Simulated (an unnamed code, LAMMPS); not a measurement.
# Relaxing glassy 79TiO2-21SiO2 (mol %) (99 atoms), part 2 of 3

How does glassy 79TiO2-21SiO2 (mol %) (99 atoms) relax, and what do bonds, charges and levels look like afterwards?

unnamed code; Kohn-Sham DFT, revPBE, PAW (set soft_2), plane waves.

The cell: 26 Ti, 7 Si and 66 O. The quench rate of 50 K/ps is orders of magnitude faster than experiment. The starting topology of bonds comes from the classical model. The Brillouin zone is sampled at Γ only, in a cell whose shortest periodic width is 11 Å.

So far. Step 3 (Single point at the start): Neighbours are counted within 2.64 Å (O-Ti), 2.12 Å (O-Si).

### Step 4. Relaxation

The atoms are relaxed in the fixed cell, aiming at the force tolerance of the input.

input.yaml

```yaml
crystal:
  lattice:
    - [11.04811, 0.0, 0.0]
    - [0.0, 11.04811, 0.0]
    - [0.0, 0.0, 11.04811]
  atoms:
    [... the 99 atom lines of step 3 ...]
kpoints:
  mp_grid: { grid: [1, 1, 1] }
hamiltonian:
  xc: revpbe
scf:
  occupations: { method: fermi_dirac, width: 0.05 }
output:
  forces: true
relax:
  f_tol: 0.05
  max_steps: 120
```

Started as:

```sh
$ dft run input.yaml --threads 4 --pin off --max-ram 8192MiB --backend cpu --events-out ev --progress --plain --runs-dir out
```

Numbers of over 12 decimals in the logs are rounded to 6 here.

What it wrote:

```text
[...]
Crystal: 99 atoms, lattice volume = 1348.540 Å³
Basis set: ecut = 420 eV, 26193 PW (Γ), exchange–correlation on 150×150×150 points (8 copies of the dense FFT grid, shifted against one another)
Bands: 467, of which v1, the nominal top of the filled ones, is band 368 counted from 1 (367 counted from 0)
Symmetry: 1 space group operations
[...]
k-points: 1
[...]
SCF iter   1: F=—  HF=-107187.341701 eV  |F-HF|=—  |Δ(HF+E_count)|=         —  Δρ=5.21e-3  dr2=4.49e-1  ethr=1.77e-3  ⟨swp⟩=6.0  Hψ=1776  notcnv=0  defer=41
[...]
SCF iter   8: F=-107187.307012 eV  HF=-107187.306985 eV  |F-HF|=2.67e-5  |Δ(HF+E_count)|=   7.06e-5  Δρ=4.06e-5  dr2=2.58e-5  ethr=8.49e-9  ⟨swp⟩=2.0  Hψ=1404  notcnv=0
SCF 1 converged in 8 iterations: F = -107187.307012 eV  dr2 = 2.58e-5
[...]
relax step   1: F+E_penalty+E_count = -107187.30701152 eV  Δ(F+E_penalty+E_count) = +0.000e0 eV  max|allowed force component| = 4.142e0 eV/Å  Δτ_max = 0.0000 Å  (8 SCF iters, dr2 threshold 6.25e-5 eV, accepted)
[...]
relax step   2: F+E_penalty+E_count = -107192.10886313 eV  Δ(F+E_penalty+E_count) = -4.802e0 eV  max|allowed force component| = 2.351e0 eV/Å  Δτ_max = 0.1944 Å  (9 SCF iters, dr2 threshold 1.00e-4 eV, accepted)
[...]
relax step   3: F+E_penalty+E_count = -107193.90408006 eV  Δ(F+E_penalty+E_count) = -1.795e0 eV  max|allowed force component| = 6.776e-1 eV/Å  Δτ_max = 0.1907 Å  (9 SCF iters, dr2 threshold 1.00e-4 eV, accepted)
relax step   4: F+E_penalty+E_count = -107194.56129322 eV  Δ(F+E_penalty+E_count) = -6.572e-1 eV  max|allowed force component| = 4.319e-1 eV/Å  Δτ_max = 0.2000 Å  (8 SCF iters, dr2 threshold 3.82e-5 eV, accepted)
relax step   5: F+E_penalty+E_count = -107194.88793779 eV  Δ(F+E_penalty+E_count) = -3.266e-1 eV  max|allowed force component| = 3.307e-1 eV/Å  Δτ_max = 0.2000 Å  (9 SCF iters, dr2 threshold 1.55e-5 eV, accepted)
relax step   6: F+E_penalty+E_count = -107194.93168059 eV  Δ(F+E_penalty+E_count) = -4.374e-2 eV  max|allowed force component| = 3.692e-1 eV/Å  Δτ_max = 0.1129 Å  (8 SCF iters, dr2 threshold 4.44e-5 eV, accepted)
relax step   7: F+E_penalty+E_count = -107194.94886685 eV  Δ(F+E_penalty+E_count) = -1.719e-2 eV  max|allowed force component| = 1.778e-1 eV/Å  Δτ_max = 0.0458 Å  (6 SCF iters, dr2 threshold 7.99e-5 eV, accepted)
relax step   8: F+E_penalty+E_count = -107194.93191588 eV  Δ(F+E_penalty+E_count) = +1.695e-2 eV  max|allowed force component| = 2.648e-1 eV/Å  Δτ_max = 0.1383 Å  (9 SCF iters, dr2 threshold 7.34e-6 eV, rejected (line search))
relax step   9: F+E_penalty+E_count = -107194.95760667 eV  Δ(F+E_penalty+E_count) = -8.740e-3 eV  max|allowed force component| = 6.934e-2 eV/Å  Δτ_max = 0.0389 Å  (11 SCF iters, accepted)
relax step  10: F+E_penalty+E_count = -107194.93436231 eV  Δ(F+E_penalty+E_count) = +2.324e-2 eV  max|allowed force component| = 3.368e-1 eV/Å  Δτ_max = 0.1000 Å  (11 SCF iters, rejected (line search))
[...]
relax step  11: F+E_penalty+E_count = -107194.95980592 eV  Δ(F+E_penalty+E_count) = -2.199e-3 eV  max|allowed force component| = 3.263e-2 eV/Å  Δτ_max = 0.0144 Å  (11 SCF iters, accepted)
SCF converged after 11 iterations
Free energy (F): -107194.959806 eV
[...]
Internal energy: -107194.959806 eV  (E = F + TS)
E sigma→0 (E₀):  -107194.959806 eV
Fermi energy:    5.999380 eV
[...]
--- Forces (eV/Å), atoms counted from 1 ---
  atom   1  Ti     0.00186570     0.01613421     0.00194388
  atom   2  Ti     0.01575682    -0.00202227     0.00983707
  atom   3  Ti    -0.01273475    -0.00610229     0.00201039
  atom   4  Ti    -0.00168387     0.00522232     0.00299432
  atom   5  Ti     0.00079665     0.01262081     0.00596026
  atom   6  Ti     0.00192978    -0.01720760     0.00291440
  atom   7  Ti    -0.00653262    -0.01520056     0.00349184
  atom   8  Ti     0.00982029    -0.01337904     0.00630667
  atom   9  Ti     0.00339896    -0.00183601     0.00862782
  atom  10  Ti    -0.00484493     0.00570298     0.00247279
  atom  11  Ti    -0.00030485     0.01254616     0.01153500
  atom  12  Ti    -0.00121589     0.00425645    -0.01722393
  atom  13  Ti    -0.00061438     0.00770566     0.00167666
  atom  14  Ti    -0.00245447    -0.00049339    -0.00335672
[...]
atom  98  O     -0.00284918    -0.00698096     0.00519590
  atom  99  O      0.00558491     0.00168740     0.00130635
  max |Σ_I F_I| component: 6.16e-5 eV/Å
--- Relaxed structure (11 steps of the walk, 9 accepted, 0 SCFs on fresh bases) ---
  F+E_penalty+E_count = -107194.95980592 eV   max|allowed force component| = 3.263e-2 eV/Å
  atoms:
    - { symbol: Ti, position: [0.247036, 0.739171, 0.092245] }
    - { symbol: Ti, position: [0.244752, 0.525598, 0.885357] }
    - { symbol: Ti, position: [0.789768, 0.747744, -0.000598179] }
    - { symbol: Ti, position: [0.455585, 0.679067, 0.725240] }
[...]
- { symbol: O, position: [0.563074, 0.548552, 0.328290] }
```

The job ended after 2.9 min (4 threads of Arm Neoverse V2, shared host; peak memory 1.9 GiB).

Step by step:

| step | energy less that of the first step (eV) | largest force component (eV/Å) |
| --- | --- | --- |
| 1 | 0.0000 | 4.1418 |
| 2 | -4.8019 | 2.3505 |
| 3 | -6.5971 | 0.6776 |
| 4 | -7.2543 | 0.4319 |
| 5 | -7.5809 | 0.3307 |
| 6 | -7.6247 | 0.3692 |
| 7 | -7.6419 | 0.1778 |
| 8 | -7.6249 | 0.2648 |
| 9 | -7.6506 | 0.0693 |
| 10 | -7.6273 | 0.3368 |
| 11 | -7.6528 | 0.0326 |

Relaxation steps 8, 10 were tried and not accepted.

The atoms that moved most (Å):

| atom | dx | dy | dz | length |
| --- | --- | --- | --- | --- |
| O40 | 0.189 | -0.348 | -0.542 | 0.671 |
| Ti12 | -0.389 | -0.054 | -0.330 | 0.513 |
| O70 | -0.122 | 0.484 | 0.116 | 0.512 |
| Ti16 | 0.200 | -0.080 | 0.393 | 0.448 |
| O37 | 0.086 | -0.143 | -0.400 | 0.434 |
| O97 | 0.122 | 0.264 | -0.317 | 0.430 |
| Ti9 | -0.169 | 0.361 | 0.142 | 0.423 |
| O74 | -0.335 | 0.143 | -0.197 | 0.414 |

The relaxation changed the energy by -77.3 meV/atom, and atoms moved by 0.26 Å r.m.s., 0.67 Å at most.

### Step 5. Structure statistics after relaxation

Bonds before and after, by the cutoffs listed below:

| pair | bonds before | bonds after | mean before (Å) | mean after (Å) | spread before (Å) | spread after (Å) |
| --- | --- | --- | --- | --- | --- | --- |
| O-Ti | 111 | 119 | 1.859 | 1.912 | 0.149 | 0.161 |
| O-Si | 28 | 28 | 1.632 | 1.645 | 0.049 | 0.014 |

Density 3.07 g/cm³, 13.62 Å³ an atom.

Pair distribution functions g(r), in bins of 0.2 Å:

| r (Å) | total | O-O | O-Ti | O-Si | Ti-Ti | Ti-Si | Si-Si |
| --- | --- | --- | --- | --- | --- | --- | --- |
| 1.60 | 1.14 | 0.00 | 0.00 | 12.05 | 0.00 | 0.00 | 0.00 |
| 1.80 | 2.70 | 0.00 | 7.74 | 0.00 | 0.00 | 0.00 | 0.00 |
| 2.00 | 0.68 | 0.00 | 1.93 | 0.00 | 0.00 | 0.00 | 0.00 |
| 2.20 | 0.16 | 0.00 | 0.45 | 0.00 | 0.00 | 0.00 | 0.00 |
| 2.40 | 0.09 | 0.08 | 0.16 | 0.00 | 0.00 | 0.00 | 0.00 |
| 2.60 | 0.70 | 1.51 | 0.09 | 0.00 | 0.00 | 0.00 | 0.00 |
| 2.80 | 1.47 | 3.18 | 0.12 | 0.15 | 0.00 | 0.00 | 0.00 |
| 3.00 | 1.05 | 1.99 | 0.31 | 0.13 | 0.52 | 0.32 | 0.00 |
| 3.20 | 1.18 | 1.61 | 0.54 | 0.69 | 1.37 | 2.25 | 4.42 |
| 3.40 | 0.95 | 0.92 | 0.46 | 0.60 | 2.36 | 4.12 | 1.98 |
| 3.60 | 1.01 | 0.59 | 1.03 | 1.69 | 3.17 | 0.24 | 0.00 |
| 3.80 | 0.97 | 0.58 | 1.25 | 1.84 | 0.57 | 1.40 | 1.46 |
| 4.00 | 1.06 | 0.62 | 1.54 | 1.81 | 0.60 | 0.55 | 2.74 |
| 4.20 | 0.99 | 0.55 | 1.33 | 1.76 | 1.07 | 0.99 | 1.28 |
| 4.40 | 1.12 | 0.71 | 1.68 | 1.21 | 0.91 | 1.05 | 1.09 |
| 4.60 | 0.96 | 0.73 | 1.35 | 0.89 | 0.75 | 0.70 | 1.04 |
| 4.80 | 1.10 | 1.20 | 1.05 | 0.65 | 1.52 | 0.78 | 1.92 |
| 5.00 | 1.02 | 1.19 | 0.92 | 0.60 | 0.81 | 1.42 | 0.85 |
| 5.20 | 1.04 | 1.29 | 0.82 | 0.81 | 1.11 | 0.55 | 0.83 |
| 5.40 | 1.00 | 1.44 | 0.56 | 0.60 | 0.88 | 1.11 | 0.77 |

Bonds by pair of elements; cutoffs follow the first minimum of g(r), held within bounds set by covalent radii, and pairs that aren't listed don't count as bonded:

| pair A-B | cutoff (Å) | bonds | mean length (Å) | spread (Å) | shortest (Å) | B about A | A about B |
| --- | --- | --- | --- | --- | --- | --- | --- |
| O-Ti | 2.64 | 119 | 1.91 | 0.161 | 1.75 | 1.80 | 4.58 |
| O-Si | 2.08 | 28 | 1.65 | 0.014 | 1.62 | 0.424 | 4 |

How many atoms have how many bonded neighbours:

| element | mean | 2 | 3 | 4 | 5 | 6 |
| --- | --- | --- | --- | --- | --- | --- |
| O | 2.23 | 51 | 15 | 0 | 0 | 0 |
| Si | 4 | 0 | 0 | 7 | 0 | 0 |
| Ti | 4.58 | 0 | 0 | 14 | 9 | 3 |

Bond angles (no mean is given where the spread exceeds 20°):

| angle | count | mean (°) | spread (°) |
| --- | --- | --- | --- |
| O-Ti-O | 219 | - | - |
| Ti-O-Ti | 66 | - | - |
| O-Si-O | 42 | 109 | 4.5 |
| Si-O-Ti | 27 | 139 | 18.8 |
| Si-O-Si | 3 | 155 | 8.8 |

Bond length by coordination (bonds to H left out):

| element | coordination | atoms | mean bond length (Å) |
| --- | --- | --- | --- |
| O | 2 | 51 | 1.79 |
| O | 3 | 15 | 2.01 |
| Ti | 4 | 14 | 1.84 |
| Ti | 5 | 9 | 1.95 |
| Ti | 6 | 3 | 2.05 |

Rings of the network by King's shortest-path rule, up to 12 atoms, one path for each pair of neighbours; H, halogens, alkali and alkaline-earth atoms are left out, and the last column divides by all other atoms, bonded or not:

| ring size (atoms) | rings | per network atom |
| --- | --- | --- |
| 4 | 7 | 0.071 |
| 6 | 7 | 0.071 |
| 8 | 25 | 0.253 |
| 10 | 51 | 0.515 |
| 12 | 32 | 0.323 |

With the cutoffs above, 77 % of O atoms have 2, all Si atoms have 4 and 54 % of Ti atoms have 4 bonded neighbours. Rings of 10 atoms are the most common (42 % of those counted); sizes run from 4 to 12, where the search stops.

(Continued in part 3 of 3.)

[Logs are printed without paths, hosts, clocks, repeated set-up lines and the standing remarks that a program may print on its own settings, such as how far it seeks lower states.]

[Hosts, paths, dates, database ids (printed as entryN), source tags and the programs' standing remarks are cut or masked in the printed files.]
